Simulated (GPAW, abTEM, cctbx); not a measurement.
## NbIr3: the scripts behind a bonding study

Short scripts, each with its output. The structure was built from the Cu3Au structure type, with a starting volume within about 10 % of a database entry's, and then relaxed; it need not be the stable form.

**1. Relax the structure**

```text
cell
1.0
     3.851258142    0.000000000    0.000000000
     0.000000000    3.851258142    0.000000000
     0.000000000    0.000000000    3.851258142
Nb Ir
1 3
Direct
0.000000000 0.000000000 0.000000000
0.000000000 0.500000000 0.500000000
0.500000000 0.000000000 0.500000000
0.500000000 0.500000000 0.000000000
```

```python
from ase.constraints import FixSymmetry
from ase.filters import FrechetCellFilter
from ase.io import read, write
from ase.optimize import BFGS
from ase.parallel import parprint
from gpaw import GPAW, PW, FermiDirac

atoms = read("start.vasp")
atoms.set_constraint(FixSymmetry(atoms))
atoms.calc = GPAW(mode=PW(570), xc="PBE", kpts={"size": (5, 5, 5), "gamma": True},
                 occupations=FermiDirac(0.1), maxiter=120, symmetry={"tolerance": 1e-5}, txt="relax.txt")
BFGS(FrechetCellFilter(atoms), maxstep=0.15).run(fmax=0.03, steps=40)
parprint("cell  %.4f %.4f %.4f  %.2f %.2f %.2f" % tuple(atoms.cell.cellpar()))
parprint("volume %.3f A^3, largest force %.3f eV/A, largest stress %.2f GPa" % (atoms.get_volume(), abs(atoms.get_forces()).max(), 160.218 * abs(atoms.get_stress()).max()))
atoms.set_constraint()
write("relaxed.vasp", atoms, direct=True)
```

```console
$ OMP_NUM_THREADS=1 mpirun -n 4 gpaw python run.py > gpaw.log
```

```text
      Step        Energy          fmax
BFGS:    0      -40.846803        1.616483
BFGS:    1      -40.940195        1.042831
BFGS:    2      -41.011376        0.065876
BFGS:    3      -41.011753        0.002661
cell  3.9172 3.9172 3.9172  90.00 90.00 90.00
volume 60.107 A^3, largest force 0.000 eV/A, largest stress 0.03 GPa
```

Time: 41 s on 4 cores of Arm Neoverse N1 (shared host), peak memory 0.76 GiB.

**2. Build the all-electron density and subtract free atoms**

```text
cell
1.0
     3.917194090    0.000000000    0.000000000
     0.000000000    3.917194090    0.000000000
     0.000000000    0.000000000    3.917194090
Ir Nb
3 1
Direct
0.000000000 0.500000000 0.500000000
0.500000000 0.000000000 0.500000000
0.500000000 0.500000000 0.000000000
0.000000000 0.000000000 0.000000000
```

```python
import numpy as np
from ase.io import read
from ase.units import Bohr
from gpaw import GPAW, PW, FermiDirac
from gpaw.calculator import GPAW as OldGPAW
from gpaw.mpi import serial_comm, world
from scipy.special import erfc
from scipy.spatial import cKDTree

atoms = read("cell.vasp")
atoms.calc = GPAW(mode=PW(450), xc="PBE", kpts={"size": (6, 6, 6), "gamma": True},
                 occupations=FermiDirac(0.1), maxiter=120, symmetry={"tolerance": 1e-5}, txt="scf.txt")
atoms.get_potential_energy()
rho = atoms.calc.get_all_electron_density(gridrefinement=2)
moments = atoms.get_magnetic_moments() if atoms.calc.get_number_of_spins() == 2 else np.zeros(len(atoms))
total = atoms.get_magnetic_moment() if moments.any() else 0.0
if world.rank == 0:
    free = OldGPAW(mode=PW(450), xc="PBE", txt=None, communicator=serial_comm)
    neutral = atoms.copy()
    neutral.set_initial_magnetic_moments(None)
    free.initialize(neutral)
    free.set_positions(neutral)
    drho = rho - free.get_all_electron_density(gridrefinement=2)
    # GPAW starts from confined atoms: exchange their smooth part for that of the datasets' free atoms
    h = np.stack(np.meshgrid(*[np.fft.fftfreq(n, 1 / n) for n in drho.shape], indexing="ij"), -1)
    gabs = np.linalg.norm(h @ atoms.cell.reciprocal(), axis=-1)
    tails = np.fft.fftn(free.get_pseudo_density(gridrefinement=2))
    g, form, v0 = np.linspace(0, gabs.max(), 1500), {}, 0
    for e in set(atoms.symbols):
        idx = atoms.symbols.search(e)
        d = free.setups[idx[0]].data
        r, w = d.rgd.r_g * Bohr, d.rgd.r_g**2 * d.rgd.dr_g
        j0 = np.sinc(2 * g[:, None] * r)
        smooth = sum(f * p**2 for f, p in zip(d.f_j, d.phit_jg)) + np.sqrt(4 * np.pi) * d.nct_g
        full = sum(f * p**2 for f, p in zip(d.f_j, d.phi_jg)) + np.sqrt(4 * np.pi) * d.nc_g
        phase = sum(np.exp(-2j * np.pi * h @ s) for s in atoms.get_scaled_positions()[idx])
        tails -= np.interp(gabs, g, j0 @ (smooth * w)) * phase * drho.size / atoms.get_volume()
        form[e] = j0 @ (full * w)
        v0 += 2 * np.pi / 3 * 14.3996 * (full * w * r**2).sum() * len(idx)  # V A^3
    tails *= 0.5 * erfc((gabs - 1.8) / 0.25)  # the tails differ at long wavelengths alone
    drho += np.fft.ifftn(tails).real  # crystal minus superposed spherical free atoms
    np.save("drho.npy", drho)
    dv = atoms.get_volume() / drho.size
    print("grid", drho.shape, " electrons %.3f" % (rho.sum() * dv), " moved by bonding %.3f e" % (abs(drho).sum() * dv / 2))
    pts = np.indices(drho.shape).reshape(3, -1).T / drho.shape @ atoms.cell
    shifts = (np.indices((3, 3, 3)).reshape(3, -1).T - 1) @ atoms.cell
    images = (atoms.positions[None] + shifts[:, None]).reshape(-1, 3)
    dist, idx = cKDTree(images).query(pts, k=4)
    out = drho.ravel()[dist[:, 0] > 0.5]
    print("deformation density beyond 0.5 A of the nuclei: max %.3f, min %.3f e/A^3" % (out.max(), out.min()))
    tie = dist < dist[:, :1] + 1e-4
    q = -np.bincount((idx % len(atoms))[tie], (drho.ravel()[:, None] / tie.sum(1, keepdims=True) * tie)[tie], len(atoms)) * dv
    print("atom        x       y       z   Voronoi charge  moment")
    for a, s, c, m in zip(atoms, atoms.get_scaled_positions(), q, moments):
        print("%-2s%-3d %7.4f %7.4f %7.4f %10.3f %10.2f" % (a.symbol, a.index + 1, *s, c, m))
    np.savez("free.npz", g=g, **form)
    print("mean inner potential of superposed free atoms %.3f V" % (v0 / atoms.get_volume()))
    print("total magnetic moment %.3f muB" % total)
```

```console
$ OMP_NUM_THREADS=1 mpirun -n 4 gpaw python run.py > gpaw.log
```

```text
grid (40, 40, 40)  electrons 272.000  moved by bonding 1.213 e
deformation density beyond 0.5 A of the nuclei: max 0.293, min -0.199 e/A^3
atom        x       y       z   Voronoi charge  moment
Ir1    0.0000  0.5000  0.5000     -0.134       0.00
Ir2    0.5000  0.0000  0.5000     -0.134       0.00
Ir3    0.5000  0.5000  0.0000     -0.134       0.00
Nb4    0.0000  0.0000  0.0000      0.401       0.00
mean inner potential of superposed free atoms 35.981 V
total magnetic moment 0.000 muB
```

Time: 18 s.

**3. Fourier-transform the difference**

```python
from cctbx import adptbx, crystal, miller, xray
from cctbx.eltbx import tiny_pse
import numpy as np

cs = crystal.symmetry(unit_cell=(3.9172, 3.9172, 3.9172, 90, 90, 90), space_group_symbol='Hall: -P 4 2 3')  # Pm-3m
atoms = [  # label, site, U (iso, or U11 U22 U33 U12 U13 U23 in A^2), occupancy
    ("Ir1", (0, 0.5, 0.5), 0.0000, 1),
    ("Nb1", (0, 0, 0), 0.0000, 1),
]
xs = xray.structure(crystal_symmetry=cs)
for label, site, u, occ in atoms:
    u = adptbx.u_cif_as_u_star(cs.unit_cell(), u) if isinstance(u, tuple) else u
    xs.add_scatterer(xray.scatterer(label, site=site, u=u, occupancy=occ))
xs.scattering_type_registry(table="wk1995")
drho = np.load("drho.npy")
T = np.array([[1, 0, 0], [0, 1, 0], [0, 0, 1]])  # conventional axes in terms of the primitive ones
dF = np.fft.ifftn(drho) * 60.10703  # electrons a conventional cell, indexed by primitive hkl
ms = miller.build_set(cs, anomalous_flag=False, d_min=0.9).sort("resolution")
iam = ms.structure_factors_from_scatterers(xs, algorithm="direct").f_calc()
p1 = xs.expand_to_p1()
z = np.array([tiny_pse.table(sc.scattering_type).atomic_number() for sc in p1.scatterers()])
x = np.array(p1.sites_frac())
free = np.load("free.npz")
print("static structure factors of the conventional cell: F in electrons, V (Mott-Bethe) in volts")
print("   h  k  l      d  |F| table  |F| free   |F| DFT   change   |V| free  |V| DFT  change %")
for h, d, table in list(zip(ms.indices(), ms.d_spacings().data(), iam.data()))[:16]:
    df = dF[tuple(np.rint(np.linalg.solve(T, h)).astype(int))]
    phase = np.exp(2j * np.pi * x @ h)
    f = sum(np.interp(1 / d, free["g"], free[sc.scattering_type]) * p for sc, p in zip(p1.scatterers(), phase))
    fz = (z * phase).sum()
    c = 14.3996 * d * d / (np.pi * cs.unit_cell().volume())
    v0, v1 = abs(fz - f) * c, abs(fz - f - df) * c
    print("%4d%3d%3d %7.4f %9.3f %9.3f %9.3f %8.3f %9.3f %8.3f %8s" % (h + (d, abs(table), abs(f), abs(f + df), abs(f + df) - abs(f), v0, v1, "%.1f" % (100 * (v1 / v0 - 1)) if v0 > 0.02 else "-")))
```

```console
$ python run.py
```

```text
static structure factors of the conventional cell: F in electrons, V (Mott-Bethe) in volts
   h  k  l      d  |F| table  |F| free   |F| DFT   change   |V| free  |V| DFT  change %
   0  1  0  3.9172    34.728    34.746    34.958    0.212     1.467    1.219    -16.9
   0  1  1  2.7699    33.430    33.391    33.678    0.287     1.527    1.359    -11.0
   1  1  1  2.2616   221.961   221.700   221.246   -0.454    19.619   19.796      0.9
   0  2  0  1.9586   212.633   212.374   211.915   -0.459    17.442   17.576      0.8
   0  2  1  1.7518    30.464    30.405    30.450    0.045     1.309    1.299     -0.8
   1  2  1  1.5992    29.697    29.627    29.516   -0.111     1.243    1.264      1.7
   0  2  2  1.3849   186.433   186.345   186.435    0.091    12.528   12.515     -0.1
   1  2  2  1.3057    27.711    27.620    27.444   -0.176     1.089    1.112      2.1
   0  3  0  1.3057    27.711    27.620    27.508   -0.112     1.089    1.104      1.3
   0  3  1  1.2387    27.120    27.030    27.013   -0.017     1.050    1.052      0.2
   1  3  1  1.1811   173.043   172.996   173.145    0.150    10.531   10.515     -0.2
   2  2  2  1.1308   169.285   169.237   169.359    0.122    10.020   10.008     -0.1
   0  3  2  1.0864    25.504    25.439    25.431   -0.008     0.951    0.951      0.1
   1  3  2  1.0469    25.013    24.960    24.971    0.011     0.923    0.922     -0.1
   0  4  0  0.9793   156.642   156.557   156.724    0.167     8.443    8.430     -0.1
   2  3  2  0.9501    23.674    23.653    23.629   -0.024     0.850    0.852      0.2
```

Time: 0.43 s on 1 core of Arm Neoverse N1 (shared host), peak memory 0.07 GiB.

**4. Propagate a plane wave with and without the bonding term**

```python
import abtem
import numpy as np
from ase.build import make_supercell
from ase.io import read

abtem.config.set({"dask.lazy": False, "fft": "fftw", "diagnostics.progress_bar": False})
M = [[0, -1, 0], [1, 0, 0], [0, 0, 1]]  # rows: x, y and beam direction in the primitive cell's axes
unit = make_supercell(read("cell.vasp"), M)
unit.set_cell(list(unit.cell.lengths()) + [90, 90, 90], scale_atoms=True)
unit.positions[:, 2] += 0.4896  # keeps atomic planes off the slice boundaries
unit.wrap()
slab = unit * (1, 1, 156)
print(slab.get_chemical_formula(), "| box %.2f x %.2f x %.2f A" % tuple(slab.cell.lengths()))

# change of the potential by bonding, from the DFT deformation density (Poisson's equation term by term)
drho = np.load("drho.npy")
prim = read("cell.vasp")
h = np.stack(np.meshgrid(*[np.fft.fftfreq(n, 1 / n) for n in drho.shape], indexing="ij"), -1).reshape(-1, 3).astype(int)
g2 = ((h @ prim.cell.reciprocal()) ** 2).sum(1)
keep = (g2 > 0) & (g2 < 2.5**2)
shape = (112, 112, 24)
vg = np.zeros(shape, complex)
hm = h[keep] @ np.array(M).T
move = np.exp(-2j * np.pi * hm[:, 2] * (0.4896 / unit.cell[2, 2] - 0.5 / shape[2]))  # the same shift, sampled at mid-points
vg[tuple(hm.T % np.array(shape)[:, None])] = -14.3996 / np.pi * (np.fft.fftn(drho).ravel() / drho.size)[keep] / g2[keep] * move
dV = np.fft.ifftn(vg).real * vg.size
dV = dV.reshape(112, 112, 4, 6).mean(3) * unit.cell[2, 2] / 4  # V A, projected in each slice
dV = np.tile(dV.transpose(2, 0, 1), (156, 1, 1))


def build(atoms):
    p = abtem.Potential(atoms, gpts=(112, 112), slice_thickness=[slab.cell[2, 2] / 624] * 624,
                        parametrization="lobato", projection="infinite", exit_planes=52).build()
    p.array[:] += BONDING * dV
    return p


def potentials():
    yield build(slab)  # atoms at rest


for label, BONDING in (("IAM", 0.0), ("DFT", 1.0)):
    print("=====", label)
    potential = build(slab)
    print("grid", potential.gpts, "slices", potential.num_slices)
    thickness = potential.exit_thicknesses
    wave = abtem.PlaneWave(energy=200000)
    dp = np.mean([wave.multislice(p).diffraction_patterns(max_angle="valid").array for p in potentials()], axis=0)
    hkl = [(0, 0, 0), (1, 0, 0), (1, 1, 0), (2, 0, 0), (2, 1, 0), (2, 2, 0), (3, 0, 0)]
    nx, ny = dp.shape[-2:]
    print("intensity of each beam, fraction of the incident wave")
    print("  t (A)" + "".join("%9s" % " ".join(map(str, h)) for h in hkl) + "  diffuse    total")
    grid = np.zeros((nx, ny), bool)
    grid[nx // 2 % 1::1, ny // 2 % 1::1] = True
    for t, a in list(zip(thickness, dp))[1:]:
        idx = [np.rint(np.array(M) @ np.linalg.solve([[1, 0, 0], [0, 1, 0], [0, 0, 1]], h)).astype(int) for h in hkl]
        print("%7.1f" % t + "".join("%9.5f" % a[nx // 2 + i[0] * 1, ny // 2 + i[1] * 1] for i in idx) + "%9.4f%9.4f" % (a[~grid].sum(), a.sum()))
```

```console
$ python run.py
```

```text
Ir468Nb156 | box 3.92 x 3.92 x 611.08 A
===== IAM
grid (112, 112) slices 624
intensity of each beam, fraction of the incident wave
  t (A)    0 0 0    1 0 0    1 1 0    2 0 0    2 1 0    2 2 0    3 0 0  diffuse    total
   50.9  0.70986  0.00383  0.00382  0.00818  0.00232  0.00690  0.00084   0.0000   0.9674
  101.8  0.68640  0.00039  0.00061  0.00502  0.00082  0.00758  0.00053   0.0000   0.9433
  152.8  0.63110  0.00571  0.00504  0.00013  0.00024  0.00744  0.00058   0.0000   0.9242
  203.7  0.48371  0.00674  0.00538  0.01129  0.00113  0.00975  0.00012   0.0000   0.9159
  254.6  0.54332  0.00227  0.00090  0.00714  0.00167  0.00378  0.00034   0.0000   0.9139
  305.5  0.42636  0.00978  0.00406  0.00772  0.00041  0.01044  0.00003   0.0000   0.9079
  356.5  0.43259  0.00680  0.00400  0.00168  0.00011  0.00932  0.00065   0.0000   0.9071
  407.4  0.49193  0.00424  0.00164  0.00209  0.00020  0.00532  0.00131   0.0000   0.9096
  458.3  0.43472  0.01092  0.00806  0.01227  0.00012  0.00831  0.00021   0.0000   0.9111
  509.2  0.56991  0.00546  0.00479  0.00281  0.00137  0.00359  0.00009   0.0000   0.9108
  560.2  0.56331  0.00481  0.00224  0.00188  0.00116  0.00739  0.00001   0.0000   0.9089
  611.1  0.55829  0.00784  0.00348  0.00174  0.00075  0.00899  0.00029   0.0000   0.9026
===== DFT
grid (112, 112) slices 624
intensity of each beam, fraction of the incident wave
  t (A)    0 0 0    1 0 0    1 1 0    2 0 0    2 1 0    2 2 0    3 0 0  diffuse    total
   50.9  0.71309  0.00321  0.00346  0.00766  0.00242  0.00694  0.00092   0.0000   0.9673
  101.8  0.68037  0.00025  0.00058  0.00480  0.00095  0.00850  0.00049   0.0000   0.9430
  152.8  0.64701  0.00324  0.00377  0.00004  0.00029  0.00753  0.00056   0.0000   0.9244
  203.7  0.49586  0.00444  0.00480  0.01215  0.00103  0.00979  0.00023   0.0000   0.9172
  254.6  0.55449  0.00055  0.00057  0.00897  0.00112  0.00446  0.00020   0.0000   0.9158
  305.5  0.45961  0.00485  0.00295  0.00652  0.00056  0.01027  0.00005   0.0000   0.9113
  356.5  0.43889  0.00447  0.00383  0.00204  0.00034  0.01141  0.00043   0.0000   0.9118
  407.4  0.52181  0.00117  0.00091  0.00163  0.00009  0.00549  0.00112   0.0000   0.9151
  458.3  0.46977  0.00597  0.00617  0.01332  0.00007  0.00813  0.00040   0.0000   0.9181
  509.2  0.56718  0.00470  0.00578  0.00463  0.00077  0.00500  0.00010   0.0000   0.9175
  560.2  0.60237  0.00177  0.00148  0.00069  0.00091  0.00645  0.00008   0.0000   0.9151
  611.1  0.56076  0.00539  0.00443  0.00241  0.00132  0.01026  0.00010   0.0000   0.9086
```

Time: 12 s.

[Outputs are excerpts: Python notices, other lines and further rows are left out; steps that failed or that the build refused (PBEsol, TPSS) are not shown.]

[Logs are printed without paths, hosts, clocks, repeated set-up lines and the standing remarks that a program may print on its own settings, such as how far it seeks lower states.]
